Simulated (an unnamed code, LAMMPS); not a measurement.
# Which site? a vacancy of Al in glassy 62P2O5-14Al2O3-24BaO (mol %) (160 atoms), part 2 of 3

Aim: make a vacancy of Al at several sites of glassy 62P2O5-14Al2O3-24BaO (mol %) (160 atoms), relax each, and compare their energies.

unnamed code; Kohn-Sham DFT, PBEsol, PAW (set soft_1), plane waves.

The cell: 36 P, 8 Al, 7 Ba and 109 O. The quench rate of 300 K/ps is many orders above laboratory rates. The starting topology of bonds comes from the classical model. The Brillouin zone is sampled at Γ only, in a cell whose shortest periodic width is 13 Å. Spin–orbit coupling is left out.

So far. Step 2 (Single point at the start): The r.m.s. force at the start is 1.5 eV/Å. Step 3 (Relaxation): The relaxation converged after 34 steps, 22.4 eV below its start, with a largest force component of 0.040 eV/Å.

### Step 4. Single point at the relaxed geometry

One more single point at the end of the walk gives the fuller output and checks the residual forces.

The input, input.yaml:

```yaml
crystal:
  lattice:
    - [13.27293, 0.0, 0.0]
    - [0.0, 13.27293, 0.0]
    - [0.0, 0.0, 13.27293]
  atoms:
    - { symbol: P, position: [0.92139, 0.7915, 0.14334] }
    - { symbol: P, position: [0.49518, 0.3039, 0.21015] }
    - { symbol: P, position: [0.02718, 0.82338, 0.72631] }
    - { symbol: P, position: [0.85831, 0.612, 0.8936] }
    - { symbol: P, position: [0.92442, 0.223, 0.49326] }
    - { symbol: P, position: [0.9356, 0.00392, 0.42537] }
    [... 148 atom lines left out ...]
    - { symbol: O, position: [0.85528, 0.95414, 0.85137] }
    - { symbol: O, position: [0.12788, 0.68389, 0.97462] }
    - { symbol: O, position: [0.356, 0.05794, 0.73655] }
    - { symbol: O, position: [0.08212, 0.20158, 0.09894] }
    - { symbol: O, position: [0.33705, 0.19271, 0.96878] }
    - { symbol: O, position: [0.61216, 0.64219, 0.81152] }
kpoints:
  mp_grid: { grid: [1, 1, 1] }
hamiltonian:
  xc: pbesol
  pseudopotentials: { kind: paw, paw: { folder: soft_1 }, xc_functional: pbe }
scf:
  occupations: { method: fixed }
output:
  forces: true
  stress: true
  populations: true
  dos:
    method: { smearing: { sigma: 0.08 } }
    de: 0.1
    projected: { site_lists: { Al: [Al], Ba: [Ba], O: [O], P: [P] } }
  eigenvalues: true
  write_density: true
  write_potential: true
  volumetric_format: npy
  elf: true
```

Run with:

```bash
$ dft run input.yaml --threads 4 --pin off --max-ram 15872MiB --backend cpu --events-out ev --progress --plain --runs-dir out
```

Numbers of over 12 decimals in the logs are rounded to 6 here.

What it wrote:

```text
[...]
Crystal: 160 atoms, lattice volume = 2338.301 Å³
Basis set: ecut = 420 eV, 45769 PW (Γ), exchange–correlation on 180×180×180 points (8 copies of the dense FFT grid, shifted against one another)
Bands: 624, of which v1, the nominal top of the filled ones, is band 464 counted from 1 (463 counted from 0)
Symmetry: 1 space group operations
[...]
k-points: 1
[...]
SCF iter   1: F=—  HF=-133184.048353 eV  |F-HF|=—  |Δ(HF+E_count)|=         —  Δρ=9.93e-2  dr2=2.59e2  ethr=3.10e-3  ⟨swp⟩=8.0  Hψ=2486  notcnv=0  defer=156
[...]
SCF iter  14: F=-133104.280343 eV  HF=-133104.280343 eV  |F-HF|=5.59e-9  |Δ(HF+E_count)|=   9.41e-8  Δρ=1.33e-6  dr2=3.77e-8  ethr=1.08e-11  ⟨swp⟩=34.0  Hψ=8552  notcnv=0
SCF 1 converged in 14 iterations: F = -133104.280343 eV  dr2 = 3.77e-8
[...]
WARN: The input density's exchange-correlation potential varies sharply where the density is thin. Do not read a vacuum level from v_tot or v_xc, or from such a field of the output density. On a cell that repeats whose density bears no net charge and no dipole along the vacuum's axis use v_es (v_loc + v_h of the components); [...]
SCF converged after 14 iterations
Free energy (F): -133104.280343 eV
[...]
Internal energy: -133104.280343 eV  (E = F + TS)
E sigma→0 (E₀):  -133104.280343 eV
Fermi energy:    3.602381 eV
[...]
--- Forces (eV/Å), atoms counted from 1 ---
  atom   1  P      0.01750263    -0.00024164    -0.03919413
  atom   2  P     -0.00849574     0.00666848    -0.01465314
  atom   3  P     -0.03290900    -0.00911801    -0.02039582
  atom   4  P     -0.01354073     0.00828651     0.04268135
  atom   5  P     -0.01528547    -0.01660827     0.01929131
  atom   6  P     -0.00647141     0.00860883    -0.02836449
  atom   7  P      0.01630730    -0.00441450     0.00705886
  atom   8  P     -0.00955499    -0.00713365     0.01906301
  atom   9  P     -0.00057604     0.00490137     0.00476760
  atom  10  P     -0.01569628    -0.00221085     0.00629788
  atom  11  P     -0.00280783     0.01099731     0.02100037
  atom  12  P      0.01605436     0.00077068     0.01329727
  atom  13  P     -0.00545495    -0.00310273    -0.00893474
  atom  14  P      0.01633067     0.01389555    -0.02222778
[...]
atom 159  O     -0.00921886     0.00673747     0.00483589
  atom 160  O      0.01242338     0.00512063    -0.00387691
  max |Σ_I F_I| component: 4.19e-5 eV/Å
--- Stress (GPa, compression-positive) ---
       -2.419730      -0.061104       1.054785
       -0.061105      -2.687574      -1.379835
        1.054784      -1.379835      -1.449077
  P = ⅓ Tr σ = -2.1855 GPa (-21.855 kbar)
--- Band table (eV) ---
[...]
--- Löwdin populations: 160 sites ---
  site symbol       q [e]
     0      P      2.8951
     1      P      2.8368
     2      P      2.9258
[...]
159      O      6.8370
  spilling = 0.016766 (of n_electrons = 928.000000)
```

Elapsed: 2 min, on 4 threads of Arm Neoverse V1, shared host; peak memory 3.8 GiB; 7.8 min of CPU time.

The program notes that the exchange-correlation potential is rough where the density is thin.

Numbers from this run:

```
free energy                                      : -133104.2803 eV
free energy per atom                             : -831.9018 eV/atom
SCF cycles                                       : 14
pressure                                         : -2.185 GPa
r.m.s. force component                           : 0.01192 eV/Å
longest force                                    : 0.04907 eV/Å
Fermi energy                                     : 3.602 eV
gap (highest filled to lowest empty level) : 3.38 eV
spilling of the projection                       : 0.01677
```

Löwdin charges by element and coordination (they lack the spilled electrons, 0.097 e an atom on average):

```
element  coordination  atoms  mean charge (e)  spread   least    most
     Al           all      8             1.33  0.0477    1.27    1.38
     Al             4      5             1.36  0.0412    1.28    1.38
     Al             5      3             1.29  0.0166    1.27    1.31
     Ba           all      7             1.82  0.0183    1.79    1.84
     Ba             4      1             1.84       0    1.84    1.84
     Ba             5      1             1.84       0    1.84    1.84
     Ba             7      3             1.81   0.011    1.79    1.82
     Ba             8      2             1.81  0.0203    1.79    1.83
      O           all    109           -0.759  0.0755  -0.940  -0.657
      O             1      8           -0.758  0.0187  -0.793  -0.735
      O             2     85           -0.747  0.0708  -0.905  -0.657
      O             3     13           -0.814   0.077  -0.922  -0.691
      O             4      3           -0.893  0.0525  -0.940  -0.820
      P           all     36             2.08  0.0509    1.98    2.18
      P             4     32             2.08  0.0511    1.98    2.18
      P             5      4             2.06  0.0424    1.99    2.10
```

States in the cell by windows of 1 eV, zero at the Fermi level; the larger projections on atomic orbitals stand beside the total:

```
from (eV)  to (eV)  total   O p  P p  O s  Ba p
      -14      -13    9.0   5.0  1.1  1.1   0.0
      -13      -12    9.8   5.6  1.4  1.1   0.1
      -12      -11   25.2   8.6  2.2  1.4  11.0
      -11      -10   50.6  14.7  4.4  1.6  27.7
      -10       -9   20.7  13.4  4.1  1.0   0.3
       -9       -8   22.7  15.4  3.3  1.4   0.1
       -8       -7   36.1  25.0  4.8  3.0   0.1
       -7       -6   44.7  32.7  4.6  4.7   0.2
       -6       -5   74.1  58.7  5.8  5.8   0.4
       -5       -4   87.5  73.9  5.0  4.7   0.4
       -4       -3   94.1  84.6  3.2  2.7   0.3
       -3       -2  105.9  98.4  2.7  1.2   0.4
       -2       -1   88.5  83.6  1.7  0.5   0.3
       -1        0   26.1  25.1  0.2  0.1   0.1
        0        1    0.5   0.5  0.0  0.0   0.0
        1        3    0.0   0.0  0.0  0.0   0.0
        3        4    4.0   0.5  0.5  0.9   0.0
        4        5   17.9   2.3  2.5  2.8   0.0
```

The curve was stored every 0.100 eV, coarse against its broadening of 0.08 eV, so these counts are rough.

With fixed occupations the program's Fermi level is the highest filled level; weight inside the gap is the broadening of levels at its edges.

Between -26 and -14 eV lie 230 more states.

The levels nearest the highest filled one (over half full), pooled over k-points and spins:

```
level less the highest filled one (eV)  occupation
                                -0.623           2
                                -0.573           2
                                -0.511           2
                                -0.446           2
                                -0.301           2
                                     0           2
                                  3.38           0
                                  3.77           0
                                  4.15           0
                                  4.28           0
                                  4.43           0
                                  4.54           0
```

Valence density in the ac plane at fractional y = 0.304, with atoms of P and Al and Ba and O within 0.2 Å of it. It is the smooth field of the valence electrons, not physical close to the nuclei.

Ten steps, logarithmic in the rise over the least value, from '0' (0.0 e/Å³) to '9' (6.1 e/Å³), each cell a mean:
```
6654579975433210000000000000000000235
6654579976455431000000000011100001246
4443346655456542000000000111110112234
2222212223444431000000000011112355543
2111100012332110000001111100013666664
2100000012221111232111221100124665665
1000000001111124776421111123333566654
1000000000111135898531111368864334432
3100000001222234676420012479974212455
5210000001122233332110123467753124677
4210000000011245542112455555432123566
2111222110001479974224799754322223343
3212333210001468874224899742222223444
6422233210001245543112465421011124688
6421122100001234543100111100000014799
4323343100001258985210000000000012455
1135776310000268986321211000000000111
0136897420000135765445553100000000000
0124665310000013443456775200000000000
0011222100000124554455654200000000000
0011100000000124554332221000011000000
0111100000000123332110000001122100000
1122111100000001110000000001122100000
3333234432111100000000000000011000012
```
Columns run along a (13.3 Å), rows up along c (13.3 Å). Atoms in or near the plane, at fractional coordinates: P at (0.50, 0.21), Al at (0.09, 0.39), Ba at (0.90, 0.77), O at (0.44, 0.32), O at (0.64, 0.49), O at (0.75, 0.64), O at (0.18, 0.95).

Electrostatic potential energy in the ac plane at fractional y = 0.304, with atoms of P and Al and Ba and O within 0.2 Å of it. With pseudopotentials it is smooth inside the atoms' cores, unlike the true potential.

Ten even steps from '0' (-36 eV) to '9' (11 eV), each cell a mean:
```
6312541147667899999999999999999999998
5201530022003789999999999999999999987
8766786662002689999999999999999988888
8999999886456899999999999999998755578
8999999998889999999999999999987300026
8999999999999999999999999999986100005
8999999999999999646999999999987510137
9999999999999997102799999973368876788
9999999999999988657999999830038999888
8999999999999888899999998632479999734
9999999999999987789999986312689999867
9999999999999850049999411355789988888
8877788999999851058999301588999988778
6656557899999875568999977999999998623
5579856899999876678999999999999999411
8656557899999972137999999999999999977
9886447999999971006889999999999999999
9996114999999986322367789999999999999
9998668999999997300024248999999999999
9999999999999998400036679999999999999
9999999999999998765678999999999999999
9999999999999999999999999999999999999
9999999999999999999999999999999999999
8877898899889999999999999999999999999
```
Columns run along a (13.3 Å; values clipped at the 3rd and 97th percentile), rows up along c (13.3 Å). Atoms in or near the plane, at fractional coordinates: P at (0.50, 0.21), Al at (0.09, 0.39), Ba at (0.90, 0.77), O at (0.44, 0.32), O at (0.64, 0.49), O at (0.75, 0.64), O at (0.18, 0.95).

Filled and empty levels are parted by 3.38 eV (at Γ alone); a semilocal functional tends to put such gaps too low. In a disordered cell it changes from sample to sample, and tail or defect levels can set it. Mean Löwdin charges: Al +1.33, Ba +1.82, O -0.76, P +2.08 e (they miss 1.7 % of the electrons, so they add up to more than the cell's charge).

### Step 5. Vacancy of Al, site Al40

The site has 4 bonded neighbours (O4) at 1.76 Å on average, by cutoffs that count no bonds between two metal atoms or like ions. The change is made in the relaxed cell and the atoms are relaxed again, with spin allowed.

The input, input.yaml:

```yaml
crystal:
  lattice:
    - [13.27293, 0.0, 0.0]
    - [0.0, 13.27293, 0.0]
    - [0.0, 0.0, 13.27293]
  atoms:
    [... atom lines 1 to 36 left out ...]
    - { symbol: Al, position: [0.66263, 0.75081, 0.88821] }
    - { symbol: Al, position: [0.99827, 0.13206, 0.01601] }
    - { symbol: Al, position: [0.54974, 0.03886, 0.36881] }
    - { symbol: Al, position: [0.37709, 0.49833, 0.92264] }
    - { symbol: Al, position: [0.35271, 0.142, 0.09268] }
    - { symbol: Al, position: [0.53609, 0.51958, 0.10959] }
    - { symbol: Al, position: [0.38934, 0.78207, 0.95078] }
    [... atom lines 44 to 159 left out ...]
magnetization:
  spin_polarized: true
kpoints:
  mp_grid: { grid: [1, 1, 1] }
hamiltonian:
  xc: pbesol
  pseudopotentials: { kind: paw, paw: { folder: soft_1 }, xc_functional: pbe }
scf:
  occupations: { method: fermi_dirac, width: 0.025 }
  lower_state_search: "off"
output:
  forces: true
  eigenvalues: true
relax:
  f_tol: 0.05
  max_steps: 90
```

What it wrote:

```text
[...]
Pseudopotentials: kind: paw
Pseudopotential: P, paw, valence charge 5, recommended cutoff 420 eV (normal), soft_1/P.paw
Pseudopotential: Al, paw, valence charge 3, recommended cutoff 420 eV (normal), soft_1/Al.paw
Pseudopotential: Ba, paw, valence charge 10, recommended cutoff 420 eV (normal), soft_1/Ba.paw
Pseudopotential: O, paw, valence charge 6, recommended cutoff 420 eV (normal), soft_1/O.paw
[...]
Crystal: 159 atoms, lattice volume = 2338.301 Å³
Basis set: ecut = 420 eV, 45769 PW (Γ), exchange–correlation on 180×180×180 points (8 copies of the dense FFT grid, shifted against one another)
Bands: 623, of which v1, the nominal top of the filled ones, is band 463 counted from 1 (462 counted from 0)
Symmetry: 1 space group operations
Space group: P1 (ITA 1), of the structure as read, at distance tolerance 1.3e-4 Å
Magnetic group: BNS 1.1 (UNI 1), of the structure as read, at distance tolerance 1.3e-4 Å
k-points: 1
[...]
Initial density: superposition of atomic densities (chi_scale 0.1, normalization cell, long waves 93 % of neutral atoms (reshape's long-wave potential 1.93 eV rms, cloud 2.81 Å wide))
Starting moments: Σ|m| = 2.4 μB on 4 of 159 sites
Initial wavefunctions: pseudopotential atomic-orbital guess
[...]
SCF iter   1: F=—  HF=-132644.637392 eV  |F-HF|=—  |Δ(HF+E_count)|=         —  Δρ=4.95e-2 (↑4.93e-2 ↓4.95e-2)  dr2=2.58e2  dr2_m=5.19e-1  M=3.000 μB ∫|m|=3.070 μB  β_m=0.30  ethr=3.10e-3  ⟨swp⟩=11.0  Hψ=8420  notcnv=0  defer=249
preconditioner: auto → Kerker (q_TF=auto, 2.338 Å⁻¹)  [metal: Δε(μ)=0.030 eV  Ē_g=14.660 eV  σ=0.025 eV  W_gap=0.29  n_scr=484 (ndim 8)  ℏωp=23.2 eV  f_vac=0.100  D(μ)=22.39/eV (n_scr^D=80)]
spin=Collinear: Kerker preconditioning applied to the charge; magnetization (m = ρ↑ − ρ↓) channel mixes plain (no charge-response kernel on spin).
SCF iter   2: F=—  HF=-132603.820418 eV  |F-HF|=—  |Δ(HF+E_count)|=    4.08e1  Δρ=3.26e-2 (↑2.87e-2 ↓3.26e-2)  dr2=1.21e2  dr2_m=1.30e0  M=2.999 μB ∫|m|=3.155 μB  β_m=0.30  ethr=3.10e-3  ⟨swp⟩=2.0  Hψ=2282  notcnv=0  defer=308
preconditioner: auto → Resta (q_TF=auto, 2.338 Å⁻¹)  ε∞=3.6  [insulator: Δε(μ)=0.132 eV  Ē_g=14.508 eV  σ=0.025 eV  W_gap=0.87  n_scr=484 (ndim 8)  ℏωp=23.2 eV  f_vac=0.104  D(μ)=5.91/eV (n_scr^D=18)  ε∞_Penn≈3.6]
spin=Collinear: Resta preconditioning applied to the charge; magnetization (m = ρ↑ − ρ↓) channel mixes plain (no charge-response kernel on spin).
SCF iter   3: F=—  HF=-132584.169512 eV  |F-HF|=—  |Δ(HF+E_count)|=    1.97e1  Δρ=2.89e-2 (↑1.71e-2 ↓2.89e-2)  dr2=7.01e1  dr2_m=1.62e0  M=2.795 μB ∫|m|=3.219 μB  β_m=0.30  ethr=3.10e-3  ⟨swp⟩=4.0  Hψ=2097  notcnv=0  defer=308
[...]
relax step   1: F+E_penalty+E_count = -132566.90849955 eV  Δ(F+E_penalty+E_count) = +0.000e0 eV  max|allowed force component| = 1.840e0 eV/Å  Δτ_max = 0.0000 Å  (35 SCF iters, dr2 threshold 6.25e-5 eV, accepted)
[... from here on, the SCF cycles and remarks between the steps are left out, and one step in 5 is shown ...]
relax step   2: F+E_penalty+E_count = -132567.33209899 eV  Δ(F+E_penalty+E_count) = -4.236e-1 eV  max|allowed force component| = 1.624e0 eV/Å  Δτ_max = 0.1948 Å  (21 SCF iters, dr2 threshold 1.00e-4 eV, accepted)
relax step   5: F+E_penalty+E_count = -132568.20890482 eV  Δ(F+E_penalty+E_count) = -1.775e-1 eV  max|allowed force component| = 5.709e-1 eV/Å  Δτ_max = 0.1941 Å  (27 SCF iters, dr2 threshold 3.05e-5 eV, accepted)
relax step  10: F+E_penalty+E_count = -132568.63950041 eV  Δ(F+E_penalty+E_count) = -3.927e-2 eV  max|allowed force component| = 2.460e-1 eV/Å  Δτ_max = 0.0958 Å  (22 SCF iters, dr2 threshold 1.00e-4 eV, accepted)
relax step  11: F+E_penalty+E_count = -132568.67669536 eV  Δ(F+E_penalty+E_count) = -3.719e-2 eV  max|allowed force component| = 3.509e-1 eV/Å  Δτ_max = 0.1825 Å  (22 SCF iters, dr2 threshold 1.22e-5 eV, accepted)
[...]
spin=Collinear: Resta preconditioning applied to the charge; magnetization (m = ρ↑ − ρ↓) channel mixes plain (no charge-response kernel on spin).
[...]
Step cancelled. What follows is not a result of the run: it is the report of the last solve that finished, which converged after 22 SCF iterations.
Magnetization: 2.9746 μB (463.9873 up, 461.0127 down)
Absolute magnetization: 3.2969 μB (∫|ρ↑−ρ↓|, with the PAW one-centre terms)
Spin contamination: 0.0174 ħ² per cell (⟨S²⟩ above its minimum at these occupations)
Per-site moments (μB) at R_I (Å): [(-2.9633332213714936e-6, 0.607372), (9.295625847096474e-6, 0.618659), (1.506963691706579e-6, 0.612052), (-2.1515878359490068e-5, 0.614824), (-0.000328605, 0.613352), [...]
Free energy (F): -132568.676695 eV
Harris-Foulkes:  -132568.676696 eV  (|F-HF|=9.69e-7)
Internal energy: -132568.612963 eV  (E = F + TS)
E sigma→0 (E₀):  -132568.644829 eV
Entropy (-TS):   -0.063732 eV (-0.401 meV/atom)
Fermi energy:    3.019265 eV
--- Per-component energies (eV) ---
[...]
Σ components = -132568.676695   (vs F -132568.676695, Δ=0.00e0)
--- Forces (eV/Å), atoms counted from 1 ---
  atom   1  P     -0.02610493     0.00149662    -0.05834842
  atom   2  P     -0.00472588    -0.03425926    -0.01430230
  atom   3  P      0.01173645    -0.05878338    -0.09578875
  atom   4  P      0.00460607    -0.01446643     0.05564949
[...]
atom 159  O     -0.00867901     0.00173618     0.00269556
  max |Σ_I F_I| component: 8.08e-4 eV/Å
--- Band table (eV) ---
  k-point 0 ↑: bands = ["-23.0874", "-22.2207", "-22.1302", "-22.1176", [... 607 levels ...], "12.3480", "12.3617", "12.4114", "12.4162", "12.4340", "12.4607", "12.4689", "12.4795", "12.5048", "12.5269", "12.5502", "12.5557"]
  k-point 0 ↓: bands = ["-23.0875", "-22.2173", "-22.1293", "-22.1164", [... 607 levels ...], "12.3567", "12.3702", "12.4171", "12.4241", "12.4422", "12.4672", "12.4794", "12.4905", "12.5123", "12.5371", "12.5610", "12.5654"]
End of that report.
Error: SIGTERM received: cancelled by the caller after 20 completed SCF iterations
```

It took 50 min on 4 threads; peak memory 6.7 GiB.

The relaxation was stopped at its limit after 11 steps, 1.77 eV below its start, with a largest force component of 0.35 eV/Å.

The surroundings of the place of the removed atom, after relaxation: 10 atoms, nearest first, with positions taken from that point. Atoms keep their numbers of the cell before the removal, where the removed atom was number 40.

```
atom      x      y      z  distance (Å)  bonds
O138   0.70  -1.27   1.13          1.84      1
O129   0.46  -0.27  -2.04          2.10      1
 O54  -0.67   2.41   0.68          2.59      2
 O96  -2.62   0.07  -0.24          2.63      2
  P5  -2.56  -0.76   0.99          2.84      4
 O86  -1.89  -0.24   2.22          2.92      2
 O66  -1.90  -2.21   0.62          2.98      2
 P28   1.77  -2.23   1.35          3.15      4
 P22   0.64  -1.58  -2.81          3.29      4
O115  -0.16  -2.64  -1.95          3.29      2
```

The column of bonds counts only the pairs O-P within 2.11 Å, O-Al within 2.33 Å, O-Ba within 3.29 Å; other neighbours, such as metal atoms beside each other in a compound, aren't counted, and periodic images can show an atom twice.

The largest move is 1.23 Å, by O54.

(Part 2 of 3 ends here.)

[Logs are printed without paths, hosts, clocks, repeated set-up lines and the standing remarks that a program may print on its own settings, such as how far it seeks lower states.]

[Hosts, paths, dates, database ids (printed as entryN), source tags and the programs' standing remarks are cut or masked in the printed files.]
